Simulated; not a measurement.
**Band gap of WSi2N4/WSi2N4 (MoSi2N4 type multilayer) from density functionals to GW**

Which level of theory is worth its cost for the gap of WSi2N4/WSi2N4 (MoSi2N4 type multilayer)?

Method: density functionals, hybrids and G0W0, plane waves, PAW.

Report form: the programs' logs are mostly left out.

### Step 1. The structure

The cell holds 14 atoms: 2 W, 8 N and 4 Si. Its edges and angles: a = 2.885 Å, b = 2.885 Å, c = 56.300 Å, α = 90.0°, β = 90.0°, γ = 120.0°. It derives from N4Si2W1. Regions: layer 1 (WSi2N4), 7 atoms (1 W, 4 N and 2 Si); layer 2 (WSi2N4), 7 atoms (1 W, 4 N and 2 Si). Vacuum lies along c.

Structure file:

```cif
data_structure
_symmetry_space_group_name_H-M 'P 1'
_symmetry_Int_Tables_number 1
_cell_length_a 2.8846
_cell_length_b 2.8846
_cell_length_c 56.3000
_cell_angle_alpha 90.000
_cell_angle_beta 90.000
_cell_angle_gamma 120.000
_cell_volume 405.71
loop_
_atom_site_label
_atom_site_type_symbol
_atom_site_fract_x
_atom_site_fract_y
_atom_site_fract_z
_atom_site_occupancy
W1 W 0.00000 0.00000 0.41469 1
N2 N 0.33333 0.66667 0.43673 1
N3 N 0.33333 0.66667 0.39263 1
Si4 Si 0.33333 0.66667 0.46752 1
Si5 Si 0.33333 0.66667 0.36181 1
N6 N 0.66667 0.33333 0.47632 1
N7 N 0.66667 0.33333 0.35280 1
W8 W 0.00000 0.00000 0.58531 1
N9 N 0.66667 0.33333 0.60737 1
N10 N 0.66667 0.33333 0.56327 1
Si11 Si 0.66667 0.33333 0.63819 1
Si12 Si 0.66667 0.33333 0.53248 1
N13 N 0.33333 0.66667 0.64720 1
N14 N 0.33333 0.66667 0.52368 1
```

The structure was relaxed with PBEsol-D3(BJ). At the settings of the band run the largest force is still 0.09 eV/Å. The runs that relaxed it are not among those shown. Spin-orbit coupling is left out unless a step names it. The Coulomb interaction is cut off across the vacuum.

### Step 2. PBEsol on the 9×9×1 mesh

Levels along a band path, at the cheap level, show where the edges lie and whether the meshes to come will hold them.

This step: DFT, PBEsol, plane waves, PAW; PAW set soft_1.

File input.yaml:

```yaml
crystal:
  lattice:
    - [2.8846045649, 0.0, 0.0]
    - [-1.4423022824, 2.4981408331, 0.0]
    - [0.0, 0.0, 56.3]
  atoms:
    - { symbol: W, position: [0.0, 0.0, 0.4146909965] }
    - { symbol: "N", position: [0.3333333333, 0.6666666667, 0.4367318954] }
    - { symbol: "N", position: [0.3333333333, 0.6666666667, 0.3926288742] }
    - { symbol: Si, position: [0.3333333333, 0.6666666667, 0.4675196504] }
    - { symbol: Si, position: [0.3333333333, 0.6666666667, 0.3618092431] }
    - { symbol: "N", position: [0.6666666667, 0.3333333333, 0.4763229535] }
    - { symbol: "N", position: [0.6666666667, 0.3333333333, 0.3528021674] }
    - { symbol: W, position: [0.0, 0.0, 0.5853090035] }
    - { symbol: "N", position: [0.6666666667, 0.3333333333, 0.6073711258] }
    - { symbol: "N", position: [0.6666666667, 0.3333333333, 0.5632681046] }
    - { symbol: Si, position: [0.6666666667, 0.3333333333, 0.6381907569] }
    - { symbol: Si, position: [0.6666666667, 0.3333333333, 0.5324803496] }
    - { symbol: "N", position: [0.3333333333, 0.6666666667, 0.6471978326] }
    - { symbol: "N", position: [0.3333333333, 0.6666666667, 0.5236770465] }
  periodic: [true, true, false]
kpoints:
  mp_grid: { grid: [9, 9, 1] }
  band_path:
    path:
      - [0, 0, 0]
      - [0.5, 0, 0]
      - [0.3333333333333, 0.3333333333333, 0]
      - [0, 0, 0]
    npoints: 10
hamiltonian:
  xc: pbesol
  pseudopotentials: { kind: paw, paw: { folder: soft_1 }, xc_functional: pbe }
scf:
  occupations: { method: fermi_dirac, width: 0.02 }
  n_extra_bands: 8
output:
  eigenvalues: true
  forces: true
  stress: true
  write_density: true
  write_potential: true
  elf: true
  volumetric_format: npy
```

Command:

```sh
$ dft run input.yaml --threads 2 --pin off --max-ram 92160MiB --backend cuda --events-out ev --progress --plain --runs-dir out --devices 1 --max-vram 13GiB
```

Elapsed: 9.9 s, on 1 × NVIDIA H100 80GB HBM3 (shared by 6 runs) with 2 threads of AMD EPYC 7R13 (Zen 3), shared host; peak memory 1.1 GiB.

This step gave:

| Quantity | Value |
| --- | --- |
| filled bands | 42 |
| gap | 1.985 eV |
| valence top at | Γ |
| conduction bottom at | K |
| least direct gap | 2.432 eV |
| cell height | 56.3 Å |
| thickness between outer atoms | 16.57 Å |
| ionisation potential (top face) | 5.086 eV |
| electron affinity (top face) | 3.101 eV |

The gap is indirect, with the least direct gap 0.45 eV higher.

### Step 3. PBEsol+SOC on the 9×9×1 mesh

The many-body steps leave out spin-orbit coupling, so its effect is taken from a two-component run, with twice the bands.

This step: DFT, PBEsol with spin-orbit coupling, plane waves, PAW; PAW set soft_1.

input.yaml: that of step 2 with these lines changed.

```diff
@@ -24,14 +24,13 @@
   band_path:
-    path:
-      - [0, 0, 0]
-      - [0.5, 0, 0]
-      - [0.3333333333333, 0.3333333333333, 0]
-      - [0, 0, 0]
-    npoints: 10
+    path: [[0.0, 0.0, 0.0], [0.5, 0.0, 0.0], [0.3333333333, 0.3333333333, 0.0]]
+    npoints: 1
 hamiltonian:
   xc: pbesol
-  pseudopotentials: { kind: paw, paw: { folder: soft_1 }, xc_functional: pbe }
+  pseudopotentials: { kind: paw_fr, paw: { folder: soft_1 }, xc_functional: pbe }
 scf:
-  occupations: { method: fermi_dirac, width: 0.02 }
-  n_extra_bands: 8
+  occupations: { method: fixed }
+  n_extra_bands: 16
+magnetization:
+  noncollinear: true
+  spin_orbit: true
 output:
```

The job ended after 13 s (1 × NVIDIA H100 80GB HBM3 (shared by 6 runs) with 2 threads; peak memory 1.4 GiB; 18 s of CPU time).

This step gave:

* gap: 1.973 eV
* valence top at: Γ
* conduction bottom at: K
* least direct gap: 2.213 eV
* cell height: 56.3 Å
* thickness between outer atoms: 16.57 Å
* ionisation potential (top face): 5.087 eV
* electron affinity (top face): 3.114 eV

The gap stands −0.01 eV against PBEsol.

### Step 4. HSE06 on the 9×9×1 mesh

The screened hybrid is the usual rung above semilocal functionals: a quarter of exact exchange, cut off beyond a few ångström.

This step: DFT, HSE06, plane waves, PAW; PAW set soft_1.

input.yaml: that of step 3 with these lines changed.

```diff
@@ -27,17 +27,8 @@
 hamiltonian:
-  xc: pbesol
-  pseudopotentials: { kind: paw_fr, paw: { folder: soft_1 }, xc_functional: pbe }
+  xc: hse06
+  pseudopotentials: { kind: paw, paw: { folder: soft_1 } }
 scf:
   occupations: { method: fixed }
-  n_extra_bands: 16
-magnetization:
-  noncollinear: true
-  spin_orbit: true
+  n_extra_bands: 8
 output:
   eigenvalues: true
-  forces: true
-  stress: true
-  write_density: true
-  write_potential: true
-  elf: true
-  volumetric_format: npy
```

It took 90 s on 1 × NVIDIA H100 80GB HBM3 (shared by 6 runs) with 2 threads; peak memory 2.5 GiB; 2.1 min of CPU time.

Numbers from this step:

```yaml
gap: 2.584 eV
valence_top_at: Γ
conduction_bottom_at: K
least_direct_gap: 3.019 eV
ionisation_potential_top_face: 5.509 eV
electron_affinity_top_face: 2.925 eV
```

The gap stands +0.60 eV against PBEsol.

### Step 5. G0W0@PBEsol, 9×9×1 mesh, 482 empty bands, screening to 65 eV, PAW set soft_1 files

G0W0 replaces the xc potential by the self-energy, built once from these orbitals. Only a window of levels is corrected, while the sums run over the empty bands that the input names. This step takes PAW set soft_1 files.

This step: G0W0 on PBEsol, plane waves, PAW; PAW set soft_1.

input.yaml: that of step 4 with these lines changed.

```diff
@@ -23,12 +23,13 @@
   mp_grid: { grid: [9, 9, 1] }
-  band_path:
-    path: [[0.0, 0.0, 0.0], [0.5, 0.0, 0.0], [0.3333333333, 0.3333333333, 0.0]]
-    npoints: 1
 hamiltonian:
-  xc: hse06
-  pseudopotentials: { kind: paw, paw: { folder: soft_1 } }
+  xc: pbesol
+  pseudopotentials: { kind: paw, paw: { folder: soft_1 }, xc_functional: pbe }
 scf:
   occupations: { method: fixed }
-  n_extra_bands: 8
-output:
-  eigenvalues: true
+  convergence: { dr2_threshold: 1.0e-10 }
+gw:
+  n_empty_bands: 482
+  ecut_chi: 65.0
+  qp_bands: [v4, c4]
+  qp_kpoints: band_edges
+  screening: { model: contour_deformation }
```

The job ended after 2.2 min (1 × NVIDIA H100 80GB HBM3 (shared by 6 runs) with 2 threads; peak memory 2.7 GiB).

Numbers from this step:

| Quantity | Value |
| --- | --- |
| bands summed | 524 |
| plane waves in the screening matrix | 429 |
| G0W0 gap on the mesh | 2.793 eV |
| k of the valence top | 0, 0, 0 |
| k of the conduction bottom | 0.3333, 0.3333, 0 |
| starting gap on the mesh | 1.985 eV |
| least direct G0W0 gap on the computed points | 3.219 eV |

The gap on the mesh goes from 1.99 eV to 2.79 eV, a correction of +0.81 eV. Between the two edge states, bare exchange in place of the xc potential would open the gap by 5.26 eV, and correlation takes back 4.46 eV.

### Step 6. All levels together

Times are wall times on 1 × NVIDIA H100 80GB HBM3 (shared by 6 runs) with 2 threads of AMD EPYC 7R13 (Zen 3), shared host, good to a factor of about two. G0W0 rows are gaps on the mesh, lowered by the amount that the mesh misses the start's edges, a rough step that assumes the same correction there, and left as they are where G0W0 moved an edge. Each GW time includes its own self-consistent start, and the row with a band path holds that path's cost.

```csv
level,mesh,"empty bands, cutoff",gap (eV),least direct gap (eV),time
PBEsol,9×9×1,-,1.99,2.43,9.9 s
PBEsol+SOC,9×9×1,-,1.97,2.21,13 s
HSE06,9×9×1,-,2.58,3.02,90 s
G0W0@PBEsol,9×9×1,"482, 65 eV",2.79,-,2.2 min
```

### Step 7. Results

```json
{
  "PBEsol": "1.99 eV",
  "PBEsol+SOC": "1.97 eV",
  "HSE06": "2.58 eV",
  "G0W0@PBEsol": "2.79 eV (524 bands)",
  "how G0W0 is read": "gap on the mesh, lowered by the amount that the mesh misses the start's edges, a rough step that assumes the same correction there",
  "known limits": "not at the basis limit; coarse mesh for a sheet; no spin-orbit coupling"
}
```

**Reading.** The lowest rung within 0.25 eV of G0W0@PBEsol is HSE06 (2.58 eV). Of the functionals, HSE06 lies nearest G0W0@PBEsol (−0.21 eV). Spin-orbit coupling changes the PBEsol gap by −0.01 eV; only rows marked SOC hold it. Bands and cutoff are finite, so the gap is not at the basis limit. The miss can reach some tenths of an eV and take either sign; the mesh is an error of its own. The mesh in the plane is coarse for a sheet; gap and any exciton binding can still move on denser ones.

[Paths, hosts, dates, memory and timing lines, banners, echoed tables and standing remarks are left out of the program output.]

[Logs are printed without paths, hosts, clocks, repeated set-up lines and the standing remarks that a program may print on its own settings, such as how far it seeks lower states.]

[Runs of the session that timed out or met a known fault of the program may be left out.]

[Cells called generated may have been cut or substituted from an entry of the Crystallography Open Database or the Materials Project.]

[Hosts, paths, dates, database ids (printed as entryN), source tags and the programs' standing remarks are cut or masked in the printed files.]
